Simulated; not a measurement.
# InH (model cell, started as layered BN type), mode at q = (0, -0.5, 0) of 922.1i cm⁻¹, pattern of space group no. 51: energy from the parent against largest atomic shift, fitted and tested on a withheld row

System: InH (model cell, started as layered BN type), mode at q = (0, -0.5, 0) of 922.1i cm⁻¹, pattern of space group no. 51, 4 In and 4 H in the cell. Cell as run: a = 3.772, b = 5.891, c = 6.534 Å, angles 90.0, 90.0, 90.0°, 8 atoms. From the study “What InH (model cell, started as layered BN type) distorts into”.

Method: DFT PBE, scalar-relativistic, plane waves, PAW. Settings shared by all rows: cutoff 420 eV, Methfessel-Paxton occupations, smearing width 0.15 eV. Each path keeps the symmetry of its pattern, so a lower phase may lie along a pattern not tried. The starting cell was built on a prototype and not taken from a measurement, so the phase need not exist.

Computed values, one withheld:

| largest atomic shift (Å) | energy from the parent (meV/atom) |
| --- | --- |
| 0 | 0.00 |
| 0.04 | -1.21 |
| 0.08 | -4.85 |
| 0.14 | -13.71 |
| 0.22 | ? |
| 0.32 | -42.46 |
| 0.45 | -38.75 |
| 0.6 | 29.02 |

Fit the rows given and predict the energy from the parent at largest atomic shift = 0.22 Å.

**Law.** Measured from the parent, where it is zero, the energy is expanded in even powers of the amplitude, as for a mode whose two signs are alike. In symbols, E = c2 u² + c4 u⁴ + c6 u⁶, with energy from the parent in meV/atom.

**Fit.** Least squares on 6 rows gives c2 = -702.253, c4 = 2983.31 and c6 = -2246.9.

| largest atomic shift (Å) | computed | fit | computed − fit |
| --- | --- | --- | --- |
| 0.04 | -1.21 | -1.116 | -0.094 |
| 0.08 | -4.85 | -4.373 | -0.477 |
| 0.14 | -13.71 | -12.635 | -1.075 |
| 0.32 | -42.46 | -43.041 | 0.581 |
| 0.45 | -38.75 | -38.530 | -0.220 |
| 0.6 | 29.02 | 28.995 | 0.025 |

The quadratic term is negative, so the parent is unstable along this mode; the fit's minimum lies at u = 0.374 Å, 46 meV/atom down.

**Prediction.** At largest atomic shift = 0.22 Å the law predicts -27.255 meV/atom. The computed value is -27.97 meV/atom, 0.715 below the prediction (2.6 % of it). The row lies between fitted rows, so this is an interpolation. The miss is 1.3 times the rms residual of the fit, 0.545.

Wall times in the study that this comes from, which may hold more runs than are used here (PBE, InH, cutoff 420 eV), all on 4 threads of Arm Neoverse V2, shared host:

| run | atoms | k-mesh | q-mesh | runs | wall time |
| --- | --- | --- | --- | --- | --- |
| SCF | 4 | 6×6×4 | – | 1 | 0.6 s |
| cell relaxation | 4 | 12×12×6 | – | 3 | 3 to 14 s each |
| DFPT phonons | 4 | 12×12×6 | – | 1 | 36 s |
| DFPT phonons | 4 | 12×12×6 | 2×2×1 | 1 | 76 s |
| SCF | 8 | 8×6×6 | – | 8 | 4.7 to 7.2 s each |

[Hosts, paths, dates, database ids (printed as entryN), source tags and the programs' standing remarks are cut or masked in the printed files.]
